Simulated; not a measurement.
# BeTe in ZnSe: predicting the transmission of electrons through a thicker layer

Set-up. Plane waves with PAW datasets, PBEsol. A layer of BeTe (zinc blende 001) is set into ZnSe (zinc blende 001), which serves as both leads, on a net of side 4.002 Å (strains of −1.4 and 0.0 % against typed lattice constants near PBE's; against this functional's own they differ, even in sign), with spacings from relaxations of each crystal; the joins are as laid, not relaxed. T is the transmission of one spin for electrons 0.15 eV into the lead's conduction band (from the first grid energy with a channel), at the zone centre across the current, summed over the channels open there; d is the cell's length less the lead's stretch. The conduction offset, layer less lead, is +1.18 eV between the band edges, whatever their valley.

What is known so far:

| stack (planes) | d (Å) | T |
| --- | --- | --- |
| ZnSe 14 / BeTe 2 | 3.14 | 0.393 |
| ZnSe 14 / BeTe 4 | 5.92 | 0.0824 |
| ZnSe 14 / BeTe 6 | 8.70 | 0.0293 |

**Question.** A further stack, ZnSe 14 / BeTe 8, has d = 11.48 Å. Fit T ∝ exp(−βd) to the rows shown and predict its T.

Working: Take y = ln T: −0.93, −2.50 and −3.53. The means are d = 5.92 Å and y = −2.32; Σ(Δd Δy) = −7.21 and Σ(Δd)² = 15.46, so the slope is −0.467 Å⁻¹ (β = 0.467 Å⁻¹). At d = 11.48 Å, y = −2.32 − 0.467 × 5.56 = −4.91, or T = 7.34e−3.

Check: The run gave T = 9.72e−3. The prediction is 0.756 times that, too low by 24 %. Step by step the slopes are 0.56, 0.37 and 0.40 Å⁻¹. How much of this is a real bend and how much error of the rows wasn't traced.

Caveats: The energy is tied to a grid of 0.06 eV, and to each cell's own Fermi level, so its depth in the band drifts by up to a step between stacks, which bends ln T. Semilocal functionals make gaps too small, often by an eV or more, which enters masses, offsets and β. No spin-orbit coupling. Series are chosen for lead steps under 40 meV (30 for wells), a barrier that blocks and a steady trend in the rows shown; the data set holds 236 series of this kind, and not all pass.

Measured cost of this study's runs, whether or not they are used above (PBEsol), all on 4 threads of Arm Neoverse V2, shared host:

| run | formula | atoms | k-mesh | cutoff | runs | wall time |
| --- | --- | --- | --- | --- | --- | --- |
| cell relaxation | BeTe | 4 | 6×6×4 | 420 eV | 1 | 4.3 s |
| SCF and bands | BeTe | 4 | 6×6×4 | 420 eV | 1 | 5 s |
| cell relaxation | ZnSe | 4 | 6×6×4 | 420 eV | 1 | 6.7 s |
| SCF and bands | ZnSe | 4 | 6×6×4 | 420 eV | 1 | 7.5 s |
| SCF and transmission | BeZn7TeSe7 | 16 | 6×6×1 | 420 eV | 1 | 30 s |
| SCF and transmission | Be2Zn7Te2Se7 | 18 | 6×6×1 | 420 eV | 1 | 47 s |
| SCF and transmission | Be3Zn7Te3Se7 | 20 | 6×6×1 | 420 eV | 1 | 42 s |
| SCF, transmission and DOS | Be4Zn7Te4Se7 | 22 | 6×6×1 | 420 eV | 2 | 64 to 71 s each |
| align-bands (post-processing) | Be4Zn7Te4Se7 | 22 | – | – | 1 | 0.07 s |
| relaxation of atoms | Be4Zn7Te4Se7 | 22 | 6×6×1 | 420 eV | 1 | 2.1 min |
